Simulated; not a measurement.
# Conducting share of the surface zone and resistance-area product of a 15 Å tunnel barrier of hypothetical CdGeBr₆

## What is wanted

A tunnel barrier is specified by its resistance times area. That product depends on how fast a state decays across the film, and on how many parallel momenta decay slowly enough to contribute. This memo estimates both for a 15 Å film of CdGeBr₆, with the current along the normal of (001) and the energy near mid-gap.

The compound is hypothetical: Br replaces F and Ge replaces Sn in the R-3 structure of CdSnF₆. The structure was relaxed but not tested for stability, so the result is a test of the model and not a material recommendation.

## Model

For a parabolic band, the energy missing for propagation along the normal grows with the kinetic energy of parallel motion. The squared decay constant therefore grows quadratically with parallel momentum:

κ²(k) = κ₀² + c₁k₁² + c₂k₂²

Here c is the ratio of the normal to the parallel mass, and c = 1 in vacuum. Near mid-gap both band edges shape the branch, so c is taken from the computed complex bands.

The Landauer formula, with each parallel momentum fed at unit weight and transmitted as exp(−2κd), gives

G/A = G₀ ∫ d²k/(2π)² exp[−2κ(k)d], G₀ = 2e²/h

Let ρ² = c₁k₁² + c₂k₂². Then d²k = 2πρ dρ/√(c₁c₂) and ρ dρ = κ dκ, and the integral from κ₀ upward is elementary:

G/A = G₀ n_ch exp(−2κ₀d)

n_ch = κ₀[1 + 1/(2κ₀d)] / [4πd√(c₁c₂)]

Extending the integral to infinity assumes that the quadratic law holds wherever the weight matters. For small k the weight falls as exp(−cdk²/κ₀), so the conducting spot has the 1/e radius √(κ₀/(cd)) and shrinks as the film thickens.

| quantity | symbol | value | unit | origin |
| --- | --- | --- | --- | --- |
| energy above the valence edge | E | 0.4700 | eV | computed [1] |
| decay constant at zero parallel momentum | κ_0 | 0.1223 | 1/Å | computed [1] |
| step of the mesh along the first reciprocal vector | q_1 | 0.1371 | 1/Å | computed [1] |
| decay constant one step along it | κ_1 | 0.1562 | 1/Å | computed [1] |
| step along the second reciprocal vector | q_2 | 0.1371 | 1/Å | computed [1] |
| decay constant one step along it | κ_2 | 0.1562 | 1/Å | computed [1] |
| area of the surface cell | A | 37.90 | Å² | computed [1] |
| film thickness | d | 15 | Å | chosen condition |

[1] Computed: unnamed code, r2SCAN DFT, plane waves, PAW files; complex bands by layer matching along the plane's normal.

Constants: G_0 = 7.7481×10⁻⁵ S.

## Working

The stiffness follows from the centre of the zone and one mesh step away from it:

c₁ = (κ₁² − κ₀²)/q₁² = (0.1562² − 0.1223²)/0.1371² = 0.502

c₂ = (κ₂² − κ₀²)/q₂² = (0.1562² − 0.1223²)/0.1371² = 0.502

The equality is required by the hexagonal net and is no independent check. It also makes the formula usable here, since the two reciprocal vectors are not perpendicular and only an isotropic c can be carried over to perpendicular axes.

The effective number of channels per area is

n_ch = 0.1223 × [1 + 1/(2 × 0.1223 × 15)] / (4π × 15 × 0.502) = 0.001645 Å⁻²

The surface zone has the area (2π)²/A, so the share of it that conducts is

f = n_ch A = 0.001645 × 37.90 = 0.0623

With the same κ₀ but the vacuum value c = 1, the share would be

f_vac = f√(c₁c₂) = 0.0623 × 0.502 = 0.0313

The softer growth of κ thus doubles the conducting part of the zone. The transmission at the centre is

T₀ = exp(−2 × 0.1223 × 15) = 0.0255

With 1 Å⁻² = 10²⁰ m⁻², the conductance per area is

G/A = 7.7481×10⁻⁵ S × 0.001645 × 10²⁰ m⁻² × 0.0255 = 3.25×10¹¹ S/m²

With 1 m² = 10¹² µm², the resistance-area product is

RA = 10¹²/(3.25×10¹¹) = 3.08 Ω µm²

The share can also be found without the quadratic law, from the computed decay constants on an 8 × 8 mesh of the whole zone.

The slowest values on the 8 × 8 mesh of the surface zone, with the number of points that hold each (computed: unnamed code, r2SCAN DFT, plane waves, PAW files; complex bands by layer matching along the plane's normal):

| κ (1/Å) | points | points × exp[−2(κ − κ₀)d] |
| --- | --- | --- |
| 0.1223 | 1 | 1.000 |
| 0.1562 | 6 | 2.170 |
| 0.2050 | 6 | 0.5020 |
| 0.2335 | 6 | 0.2135 |
| 0.2725 | 6 | 0.06626 |
| 0.2735 | 6 | 0.06430 |
| 0.2803 | 6 | 0.05243 |
| 0.2818 | 3 | 0.02506 |
| 0.2893 | 6 | 0.04003 |
| all others | 18 | 0.1089 |

Adding the last column and dividing by the 64 points gives f_ref = 0.0663.

## Answer and doubt

| step | symbol | value | unit |
| --- | --- | --- | --- |
| stiffness along the first direction | c_1 | 0.502 | – |
| stiffness along the second | c_2 | 0.502 | – |
| effective channels per area | n_ch | 0.001645 | Å⁻² |
| share of the surface zone that conducts | f | 0.0623 | – |
| transmission at the centre | T_0 | 0.0255 | – |
| conductance per area | G/A | 3.25×10¹¹ | S/m² |
| resistance times area | RA | 3.08 | Ω µm² |
| share for a vacuum-like barrier, c = 1, for contrast | f_vac | 0.0313 | – |
| share from the sum over the mesh | f_ref | 0.0663 | – |

The model gives a resistance-area product of about 3 Ω µm², with about 6 % of the surface zone carrying the current.

The largest doubt lies in κ₀. Semilocal functionals such as r2SCAN give too small a gap, so a real film would decay faster. At fixed masses κ₀ grows as the square root of the gap. If the true gap were one and a half times to twice the computed one, RA would rise roughly two- to three-and-a-half-fold. A mass that grows with the gap would raise it further.

The electrodes are the second doubt. Real ones do not supply every parallel momentum and symmetry equally, which lowers the conductance; in this sense G/A is an upper scale. It is not a strict bound, because the matching factor at the interfaces, set to one here, can exceed one.

A better value needs the complex bands from a hybrid functional or a quasiparticle calculation, followed by a transmission calculation with the actual electrodes. Phonons and the energy against competing phases would show whether the compound is worth attempting. If it can be made, RA measured at several thicknesses would test κ₀ directly.

## Estimate against the computed map

| quantity | this estimate | held against | unit | estimate less reference |
| --- | --- | --- | --- | --- |
| share of the zone that conducts; reference: sum over the computed map | 0.0623 | 0.0663 (a) | – | −0.0040 (−6.0 %) |
| conductance per area | 3.25×10¹¹ | 3.46×10¹¹ (a) | S/m² | −2.1×10¹⁰ (−6.1 %) |

(a) Full calculation, as in [1].

The reference is a sum over the same r2SCAN complex bands, not a measurement. It tests only the quadratic law and says nothing about the gap or the electrodes. The conductance row is not a second test, since both of its values use the same T₀, A and G₀.

Even as a test of the quadratic law it is partly built in. The centre and its six neighbours, which fixed κ₀ and c, supply about 3.2 of a column total of about 4.2.

The estimate is 6 % low, and the table shows why the sign is negative. On this hexagonal mesh the only set of three equivalent points is the midpoints of the zone edges, four steps from the centre. The map has κ = 0.2818 1/Å there, where the quadratic law would give roughly 0.4 1/Å. Other branches have cut off the growth, and the outer zone conducts more than the model allows.

The size fits as well. The estimate lacks about 0.26 in the column total, while the rows from 0.2725 1/Å outward supply about 0.36, of which the quadratic law would retain only a part.

The coarse mesh is not the cause, although the spot's 1/e radius is only about one step. The quadratic law summed over the same 64 points gives almost the same share as its integral, to well within one percent.

Wall times in the study that this comes from, which may hold more runs than are used here (r2SCAN, CdGeBr6, 8 atoms, cutoff 500 eV), all on 2 threads of AMD EPYC 9R45 (Zen 5), shared host:

| run | k-mesh | wall time |
| --- | --- | --- |
| cell relaxation | 4×4×4 | 25 s |
| SCF and transmission | 6×6×6 | 38 s |
